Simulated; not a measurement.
Computed results, one entry a study.

### A hypothetical structure for TiRuSe2S2

The structure is monoclinic, space group P2/m (No. 10). The conventional cell has a = 5.558 Å, b = 3.395 Å, c = 5.870 Å, α = 90.00°, β = 92.47°, γ = 90.00°. Nearest to Ru lie 2 S at 2.38 Å and 4 Se at 2.48 Å. Nearest to Se lie 2 Ru at 2.48 Å and 1 Ti at 2.50 Å. Ti has 4 S at 2.40 Å and 2 Se at 2.50 Å nearest. S has 1 Ru at 2.38 Å and 2 Ti at 2.40 Å nearest. Farther neighbours and most contacts between anions are not listed.

```xyz
6
Lattice="5.8698 0.0000 -0.0826 0.0000 3.3947 0.0000 -0.1616 0.0000 5.5557" Properties=species:S:1:pos:R:3 pbc="T T T"
Ru   -0.0808    1.6973    2.7779
Se    4.2204    0.0000    1.7904
Se    1.4878    0.0000    3.6828
Ti    0.0000    0.0000    0.0000
S     4.2867    1.6973    4.5374
S     1.4216    1.6973    0.9357
```

```
method               : DFT, PBEsol, plane-wave PAW, files of the set soft_1, scalar-relativistic, no spin, cell and ions relaxed at zero pressure; PAW set soft_1
program              : unnamed code
settings             : cutoff 420 eV, 5×8×5 k-mesh, Fermi-Dirac occupations, smearing width 0.05 eV, PAW set soft 1
cost                 : 1 run, 47 s in all on 4 threads of Arm Neoverse V1, shared host (the runs of this entry)
notes                : The runs have no spin, and magnetism wasn’t tested.
space group, relaxed : P2/m
conventional cell    : a = 5.558, b = 3.395, c = 5.870 Å; α = 90.0°, β = 92.5°, γ = 90.0°
volume per atom      : 18.44 Å³ (guess 20.84)
```

TiRuSe2S2 relaxes to P2/m with a = 5.558, b = 3.395 and c = 5.870 Å. The guessed volume was 13 % too large.

[Logs are printed without paths, hosts, clocks, repeated set-up lines and the standing remarks that a program may print on its own settings, such as how far it seeks lower states.]

[Hosts, paths, dates, database ids (printed as entryN), source tags and the programs' standing remarks are cut or masked in the printed files.]
